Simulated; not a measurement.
## Simulated STM of Ru(0001)-c(4x2)-C, fcc site

Wanted: filled- and empty-state images of Ru(0001)-c(4x2)-C, fcc site.

Program: an electronic-structure code. Level of theory: plane-wave DFT, PBE, built-in PAW, in the first sound run; inputs show where later runs differ. Results are calculated unless marked as measured.

Report form: the programs' logs are mostly left out.

**1. The starting structure**

The cell holds 17 atoms: 16 Ru and 1 C. Its edges and angles: a = 5.400 Å, b = 4.677 Å, c = 25.057 Å, α = 90.0°, β = 90.0°, γ = 90.0°. Vacuum lies along c.

**2. Relaxation**

The structure is relaxed first, because levels and dipoles at a surface follow the positions of the outer atoms.

Input file input.yaml:

```yaml
crystal:
  lattice:
    - [5.4, 0.0, 0.0]
    - [0.0, 4.6765371804, 0.0]
    - [0.0, 0.0, 25.0570087587]
  atoms:
    - { symbol: Ru, position: [0.0, 0.33333333, 0.3392264449] }
    - { symbol: Ru, position: [0.25, 0.83333333, 0.3392264449] }
    - { symbol: Ru, position: [0.5, 0.33333333, 0.3392264449] }
    - { symbol: Ru, position: [0.75, 0.83333333, 0.3392264449] }
    - { symbol: Ru, position: [0.0, 0.0, 0.4245678366] }
    - { symbol: Ru, position: [0.25, 0.5, 0.4245678366] }
    - { symbol: Ru, position: [0.5, 0.0, 0.4245678366] }
    - { symbol: Ru, position: [0.75, 0.5, 0.4245678366] }
    - { symbol: Ru, position: [0.0, 0.33333333, 0.5099092283] }
    - { symbol: Ru, position: [0.25, 0.83333333, 0.5099092283] }
    - { symbol: Ru, position: [0.5, 0.33333333, 0.5099092283] }
    - { symbol: Ru, position: [0.75, 0.83333333, 0.5099092283] }
    - { symbol: Ru, position: [0.0, 0.0, 0.59525062] }
    - { symbol: Ru, position: [0.25, 0.5, 0.59525062] }
    - { symbol: Ru, position: [0.5, 0.0, 0.59525062] }
    - { symbol: Ru, position: [0.75, 0.5, 0.59525062] }
    - { symbol: C, position: [0.25, 0.1666666667, 0.6607735551] }
kpoints:
  mp_grid: { grid: [5, 6, 1] }
hamiltonian:
  xc: pbe
scf:
  occupations: { method: fermi_dirac, width: 0.1 }
  convergence: { dr2_threshold: 1.0e-08 }
efield:
  axis: 3
  dipole_correction: true
  ramp_position: 0.97
  ramp_width: 0.06
relax:
  f_tol: 0.015
  max_steps: 90
  constraints: [{ sites: [0, 1, 2, 3, 4, 5, 6, 7] }]
output:
  write_potential: true
  write_density: true
  volumetric_format: npy
```

The run is started by

```sh
> dft run input.yaml --threads 4 --pin off --max-ram 6144MiB --backend cpu --events-out ev --progress --plain --runs-dir out
```

It took 4.3 min on 4 threads of Intel Xeon Platinum 8259CL at 2.50GHz (Skylake/Cascade Lake), shared host; peak memory 2.4 GiB; 16 min of CPU time.

Step by step:

```tsv
step	energy less that of the first step (eV)	largest force component (eV/Å)
1	0.0000	4.3937
2	-1.0216	3.0866
3	-1.4390	0.7322
4	-1.5225	0.2291
5	-1.5372	0.0392
6	-1.5374	0.0137
```

Forces are held to the 2 operations that the run works with; a distortion that breaks them can't arise in this run.

The atoms that moved most (Å):

```tsv
atom	dx	dy	dz	length
C17	0.000	-0.034	-0.519	0.520
Ru13	-0.055	-0.034	0.054	0.084
Ru15	0.055	-0.034	0.054	0.084
Ru16	0.000	0.039	-0.063	0.074
Ru14	0.000	0.016	0.068	0.070
Ru12	0.000	-0.011	-0.037	0.038
Ru11	0.001	-0.004	0.021	0.022
Ru9	-0.001	-0.004	0.021	0.022
```

Numbers from this step:

| Item | Value |
| --- | --- |
| energy at zero smearing | -94300.6310 eV |
| work function, upper face | 5.434 eV |
| work function, lower face | 5.062 eV |
| dipole along the normal | -0.05184 e·Å |
| step between the vacuum levels | 0.3715 eV |

The relaxation took 6 steps and lowered the energy by 1.5 eV; the largest force on the free atoms ends at 0.014 eV/Å.

The work function of the upper face is 5.43 eV.

**3. Images and spectra**

This step: plane-wave DFT, PBE, built-in PAW; Tersoff-Hamann images.

In the Tersoff-Hamann model the current follows the density of the states between the Fermi level and the bias, at the tip's place. That density is a faint tail, so the mesh is dense, empty bands are added and converged tightly, and narrow windows give the spectrum.

Input file input.yaml:

```yaml
crystal:
  lattice:
    - [5.4, 0.0, 0.0]
    - [0.0, 4.6765371804, 0.0]
    - [0.0, 0.0, 25.0570087587]
  atoms:
    - { symbol: Ru, position: [0.0, 0.33333333, 0.3392264449] }
    - { symbol: Ru, position: [0.25, 0.83333333, 0.3392264449] }
    - { symbol: Ru, position: [0.5, 0.33333333, 0.3392264449] }
    - { symbol: Ru, position: [0.75, 0.83333333, 0.3392264449] }
    - { symbol: Ru, position: [0.0, 0.0, 0.4245678366] }
    - { symbol: Ru, position: [0.25, 0.5, 0.4245678366] }
    - { symbol: Ru, position: [0.5, 0.0, 0.4245678366] }
    - { symbol: Ru, position: [0.75, 0.5, 0.4245678366] }
    - { symbol: Ru, position: [-0.000200103, 0.332584246, 0.5107631647] }
    - { symbol: Ru, position: [0.25, 0.8352860586, 0.5094570713] }
    - { symbol: Ru, position: [0.500200103, 0.332584246, 0.5107631647] }
    - { symbol: Ru, position: [0.75, 0.8310477762, 0.5084490496] }
    - { symbol: Ru, position: [-0.0102390337, -0.0072074414, 0.5973988314] }
    - { symbol: Ru, position: [0.25, 0.50340981, 0.5979530071] }
    - { symbol: Ru, position: [0.5102390337, -0.0072074414, 0.5973988314] }
    - { symbol: Ru, position: [0.75, 0.5082791685, 0.5927393694] }
    - { symbol: C, position: [0.25, 0.1593668819, 0.6400700693] }
kpoints:
  mp_grid: { grid: [12, 14, 1] }
hamiltonian:
  xc: pbe
scf:
  occupations: { method: fermi_dirac, width: 0.05 }
  convergence: { dr2_threshold: 1.0e-09 }
  n_extra_bands: 33
efield:
  axis: 3
  dipole_correction: true
  ramp_position: 0.97
  ramp_width: 0.06
output:
  band_densities:
    - { e_range: [-0.2, 0] }
    - { e_range: [-0.7, 0] }
    - { e_range: [-1.5, 0] }
    - { e_range: [0, 0.2] }
    - { e_range: [0, 0.7] }
    - { e_range: [0, 1.5] }
    - { e_range: [-2.0, -1.8] }
    - { e_range: [-1.8, -1.6] }
    - { e_range: [-1.6, -1.4] }
    - { e_range: [-1.4, -1.2] }
    - { e_range: [-1.2, -1.0] }
    - { e_range: [-1.0, -0.8] }
    - { e_range: [-0.8, -0.6] }
    - { e_range: [-0.6, -0.4] }
    - { e_range: [-0.4, -0.2] }
    - { e_range: [0.2, 0.4] }
    - { e_range: [0.4, 0.6] }
    - { e_range: [0.6, 0.8] }
    - { e_range: [0.8, 1.0] }
    - { e_range: [1.0, 1.2] }
    - { e_range: [1.2, 1.4] }
    - { e_range: [1.4, 1.6] }
    - { e_range: [1.6, 1.8] }
    - { e_range: [1.8, 2.0] }
  band_residual_tolerance: 0.0001
  dos: { projected: true, e_range: [-5, 4] }
  write_potential: true
  write_density: true
  volumetric_format: npy
```

Wall time 11 min (4 threads); peak memory 5 GiB.

This step gave:

```yaml
energy_at_zero_smearing: -94300.6485 eV
work_function_upper_face: 5.428 eV
work_function_lower_face: 5.055 eV
dipole_along_the_normal: -0.05214 e·Å
decay_constant_at_minus_0p2_v: 1.355 Å⁻¹
decay_constant_at_minus_0p7_v: 1.357 Å⁻¹
decay_constant_at_minus_1p5_v: 1.372 Å⁻¹
decay_constant_at_plus_0p2_v: 1.337 Å⁻¹
decay_constant_at_plus_0p7_v: 1.264 Å⁻¹
decay_constant_at_plus_1p5_v: 1.232 Å⁻¹
step_between_the_vacuum_levels: 0.3736 eV
```

Tip height over the top atom over a1 and a2. Constant current at the density 2.458e-05 e/Å^3, sample bias +0.7 V.

Ten even steps from '0' (2.82 Å) to '9' (3.25 Å):
```
45667776654332222233
34455555443322222223
33333333333222222222
22222222222222222222
11112221111112222211
11122222111111222111
11223332211111121111
12334443321111111111
12445554421111111111
23566766532100000001
34678887643100000001
45789998754210000012
56899999865321000123
56899999865421101124
56789998765432111234
56778887765432212234
```
Columns: a1 from 0 to 0.95; rows upwards: a2 from 0 to 0.938.

Tip height over the top atom over a1 and a2. Constant current at the density 5.465e-07 e/Å^3, sample bias +0.7 V.

Ten even steps from '0' (4.41 Å) to '9' (4.64 Å):
```
45677777654332212233
44555655544322212223
33344444333222111222
22233333222221111122
12222222221111111111
11222222211111111111
12223332221110000011
12334443321100000001
23445554432100000001
34566666543210000012
35677877653210000012
46789998764321000123
56899999865321000123
57899999875431101134
56889998865432111234
56788888765432111234
```
Columns: a1 from 0 to 0.95; rows upwards: a2 from 0 to 0.938.

Tip height over the top atom over a1 and a2. Constant current at the density 6.304e-06 e/Å^3, sample bias -0.2 V.

Values in Å, 12 rows by 16 columns, each cell a mean:
```
2.99 3.00 3.01 3.01 3.02 3.01 3.01 3.00 2.99 3.00 3.00 3.00 3.00 3.00 3.00 3.00
2.97 2.96 2.95 2.95 2.94 2.95 2.95 2.96 2.97 2.99 3.00 3.01 3.01 3.01 3.00 2.98
2.95 2.93 2.92 2.91 2.91 2.91 2.92 2.93 2.96 2.98 2.99 3.01 3.01 3.00 2.99 2.97
2.94 2.93 2.93 2.93 2.93 2.93 2.93 2.93 2.94 2.96 2.98 2.99 2.99 2.99 2.97 2.96
2.94 2.94 2.95 2.96 2.97 2.96 2.95 2.94 2.94 2.94 2.96 2.97 2.97 2.97 2.95 2.94
2.94 2.96 2.99 3.01 3.02 3.01 2.98 2.95 2.93 2.92 2.93 2.94 2.94 2.94 2.93 2.92
2.95 2.99 3.04 3.07 3.08 3.07 3.03 2.99 2.93 2.91 2.90 2.90 2.90 2.90 2.90 2.91
2.97 3.03 3.08 3.12 3.14 3.12 3.08 3.02 2.95 2.91 2.89 2.88 2.88 2.88 2.89 2.91
3.00 3.07 3.12 3.16 3.17 3.16 3.11 3.06 2.98 2.93 2.90 2.89 2.88 2.89 2.90 2.94
3.03 3.09 3.14 3.17 3.19 3.17 3.13 3.08 3.01 2.96 2.93 2.92 2.92 2.92 2.94 2.97
3.04 3.08 3.12 3.15 3.16 3.15 3.12 3.07 3.02 2.99 2.96 2.95 2.95 2.96 2.97 2.99
3.02 3.05 3.08 3.10 3.11 3.10 3.08 3.05 3.02 3.00 2.99 2.98 2.98 2.98 2.99 3.00
```
Columns: a1 from 0 to 0.95; rows upwards: a2 from 0 to 0.938.

Tip height over the top atom over a1 and a2. Constant current at the density 6.162e-07 e/Å^3, sample bias -1.5 V.

Ten even steps from '_' (4.45 Å) to '@' (4.58 Å):
```
****************************************
======================++++++++++++++++++
----::::::::::::::----======++++++======
::......______......::------======------
..__________________....::::------::::..
______________________..................
______________________________..________
__....::::::::::....____________________
..::----======----::..__________________
::--==++++**++++==--::....__________....
--++**##########**++--::::..........::::
++**##%%%%@@%%%%##**++==--::::::::::--==
**##%%@@@@@@@@@@%%##**++====------====++
**##%%@@@@@@@@@@%%##****++++======++++**
####%%%%@@@@@@%%%%####****++++++++++****
**########%%########********************
```
Columns: a1 from 0 to 0.95; rows upwards: a2 from 0 to 0.938.

Density over a1 and a2. Constant height 4.5 Å over the top atom, sample bias +0.2 V.

Ten even steps from '_' (0.81 × 1e-7 e/Å³) to '@' (1.29 × 1e-7 e/Å³):
```
++++**************++++==================
====++++++++++++++======================
--==================--------------------
----------------------------------------
::::::----------::::::::::::::::::::::::
::::::----------::::::::..............::
..::::----------::::....................
..::----======----::....______________..
::::--==++++++==--::::..______________..
::--==++******++==--::..______________..
--==++####%%####++==--::..__________..::
==++**%%%%@@%%%%**++==::....______....::
==**##%%@@@@@@%%##**==--::::......::::--
++**##@@@@@@@@@@##**++==--::::::::::--==
++**##%%@@@@@@%%##**++====----------====
++**####%%%%%%####**++++====------====++
```
Columns: a1 from 0 to 0.95; rows upwards: a2 from 0 to 0.938.

Table of local density of states 4 A over the top atom by energy, zero at the Fermi level; values in e/(Å³ eV):

```tsv
energy (eV)	mean over the cell	over C (atom 17)	over Ru (atom 13)
-1.90	6.1e-7	1.2e-6	6.9e-7
-1.70	6.1e-7	1.0e-6	7.0e-7
-1.50	1.1e-6	2.3e-6	1.2e-6
-1.30	1.2e-6	2.3e-6	1.4e-6
-1.10	9.9e-7	1.3e-6	1.2e-6
-0.90	1.3e-6	1.8e-6	1.3e-6
-0.70	1.9e-6	2.7e-6	2.4e-6
-0.50	2.2e-6	2.5e-6	2.4e-6
-0.30	1.8e-6	1.4e-6	1.8e-6
-0.10	2.1e-6	2.8e-6	2.1e-6
0.10	1.9e-6	2.7e-6	2.1e-6
0.30	2.7e-6	3.8e-6	3.2e-6
0.50	3.7e-6	6.5e-6	4.0e-6
0.70	3.3e-6	7.0e-6	3.5e-6
0.90	5.2e-6	1.2e-5	5.5e-6
1.10	3.8e-6	8.0e-6	3.9e-6
1.30	4.3e-6	9.3e-6	4.6e-6
1.50	5.1e-6	9.4e-6	5.3e-6
1.70	4.1e-6	5.9e-6	4.2e-6
1.90	8.0e-6	1.2e-5	7.7e-6
```

States from -0.7 to 0 eV. Planar mean of the window's density against height over the top atom:

```tsv
height over the top atom (Å)	planar mean of the window's density (e/Å³)
1.50	0.00112
1.75	5.8e-4
2.00	3.0e-4
2.25	1.6e-4
2.50	8.1e-5
2.75	4.1e-5
3.00	2.1e-5
3.25	1.1e-5
3.50	5.5e-6
3.75	2.8e-6
4.00	1.4e-6
4.25	7.1e-7
4.50	3.6e-7
4.75	1.8e-7
5.00	9.3e-8
5.25	4.8e-8
5.50	2.4e-8
5.75	1.3e-8
6.00	6.4e-9
6.25	3.3e-9
6.50	1.7e-9
6.75	8.6e-10
7.00	4.4e-10
7.25	2.2e-10
```

Projected DOS per atom over height of the atomic layer and energy from the Fermi level. Layers: Ru4 Ru4 Ru4 Ru4 C from below.

Ten even steps from '0' (0.19 states/eV) to '9' (2.40 states/eV), each cell a mean:
```
00000
00001
00013
00001
10001
23320
58741
65551
54441
53350
52340
52341
52340
74460
96560
65560
66660
33441
33321
55653
45452
34332
```
Columns: height of the atomic layer (Å) from 8.5 to 16.0 (not evenly spaced); rows upwards: energy from the Fermi level (eV) from -4.97 to 3.92.

Band density in the cb plane at fractional x = 0.250, with atoms of Ru and C within 0.2 Å of it.

Ten steps, logarithmic in the rise over the least value, from '0' (0.00 Å⁻³) to '9' (0.13 Å⁻³), each cell a mean:
```
57888631232246886422222122100000000000000000
68999731221257887532222211000000000000000000
57999741222246887532333321000000000000000000
46876533454335775334666532100000000000000000
34444335777523453246898643100000000000000000
23333347888521232258999753100000000000000000
23332247887522221259998643210000000000000000
34433235665423332147776443210000000000000000
33433223332222332123444455320000000000000000
33332212211111221111124576421000000000000000
33333322221112332112224566420000000000000000
45566422332124664222333344210000000000000000
```
Columns run along c (16.0 Å, from fractional 0.30 to 0.94 of the cell), rows up along b (4.7 Å). Atoms in or near the plane, at fractional coordinates: Ru at (0.34, 0.83), Ru at (0.42, 0.50), Ru at (0.51, 0.84), Ru at (0.60, 0.50), C at (0.64, 0.16).

Band density in the cb plane at fractional x = 0.250, with atoms of Ru and C within 0.2 Å of it.

Ten steps, logarithmic in the rise over the least value, from '0' (0.00 Å⁻³) to '9' (0.42 Å⁻³), each cell a mean:
```
57888632332247887432222222100000000000000000
68999731222257997532222211000000000000000000
57999732332257987533343321000000000000000000
46777533555446776434566532100000000000000000
34444346787533444346788642100000000000000000
33333357888632222258998743100000000000000000
33333346887632321258997543110000000000000000
34443335775433332247776443210000000000000000
34443223443222332124444554310000000000000000
34333212221111222112224666420000000000000000
34433322221112332212224565320000000000000000
45666422332234665322323444210000000000000000
```
Columns run along c (16.0 Å, from fractional 0.30 to 0.94 of the cell), rows up along b (4.7 Å). Atoms in or near the plane, at fractional coordinates: Ru at (0.34, 0.83), Ru at (0.42, 0.50), Ru at (0.51, 0.84), Ru at (0.60, 0.50), C at (0.64, 0.16).

Band density in the cb plane at fractional x = 0.250, with atoms of Ru and C within 0.2 Å of it.

Ten steps, logarithmic in the rise over the least value, from '0' (0.00 × 1e-1 Å⁻³) to '9' (9.25 × 1e-1 Å⁻³), each cell a mean:
```
57888643332357887532322222100000000000000000
57999742222358997532333221100000000000000000
58999742333357898533444321000000000000000000
46777544565446776544566532100000000000000000
34544346887533444346788642100000000000000000
33333357887632222358998642100000000000000000
34433346887632332358997542100000000000000000
34443335776433333347876443210000000000000000
34443323444323333224444554310000000000000000
34443222333223332212234666420000000000000000
34443322333223443212234566420000000000000000
45666433333335665322333444210000000000000000
```
Columns run along c (16.0 Å, from fractional 0.30 to 0.94 of the cell), rows up along b (4.7 Å). Atoms in or near the plane, at fractional coordinates: Ru at (0.34, 0.83), Ru at (0.42, 0.50), Ru at (0.51, 0.84), Ru at (0.60, 0.50), C at (0.64, 0.16).

By hand: a state at energy E under a flat barrier decays with κ = 0.512 √(barrier in eV) Å⁻¹. For the window at +0.2 V the mean barrier is 5.43 − (+0.10) = 5.33 eV, so κ = 1.18 Å⁻¹ for states at the zone centre; the fit gives 1.34 Å⁻¹. It is larger, as for states with momentum along the surface, which decay faster.

Over the biases and setpoints the corrugation runs from 0.12 to 0.57 Å.

**4. A changed input**

A run with a changed input: it repeats the earlier run that gave the images with kpoints.mp_grid.grid from [12, 14, 1] to [3, 3, 1]; its output block differs too.

input.yaml, the sections that differ from step 3:

```yaml
kpoints:
  mp_grid: { grid: [3, 3, 1] }
output:
  band_densities: [{ e_range: [-0.7, 0] }, { e_range: [0, 0.7] }]
  write_potential: true
  write_density: true
  volumetric_format: npy
# crystal, hamiltonian, scf, efield: as in step 3
```

Wall time 28 s (4 threads); peak memory 2 GiB.

```tsv
quantity	this run	earlier run	difference
work function, upper face (eV)	5.437	5.428	0.0082
work function, lower face (eV)	4.982	5.055	-0.072
dipole along the normal (e·Å)	-0.06338	-0.05214	-0.011
decay constant at -0.7 V (Å⁻¹)	1.340	1.357	-0.017
corrugation at -0.7 V, setpoint from 3 Å (Å)	0.2703	0.2257	0.045
decay constant at +0.7 V (Å⁻¹)	1.276	1.264	0.011
corrugation at +0.7 V, setpoint from 3 Å (Å)	0.4547	0.4290	0.026
```

What moves beyond 0.01 in its unit (for the dipole 0.5 % and 5e-5 e·Å, for corrugations under 0.1 Å a tenth of their size): dipole along the normal (-0.0112 e·Å), work function, lower face (-0.0723 eV), corrugation at -0.7 V, setpoint from 3 Å (+0.0445 Å), corrugation at +0.7 V, setpoint from 3 Å (+0.0257 Å) and decay constant at -0.7 V (-0.0169 Å⁻¹), among others.

The change shows in the results, which are not taken further.

(Part 1 of 2 ends here.)

[Logs are printed without paths, hosts, clocks, repeated set-up lines and the standing remarks that a program may print on its own settings, such as how far it seeks lower states.]

[Hosts, paths, dates, database ids (printed as entryN), source tags and the programs' standing remarks are cut or masked in the printed files.]
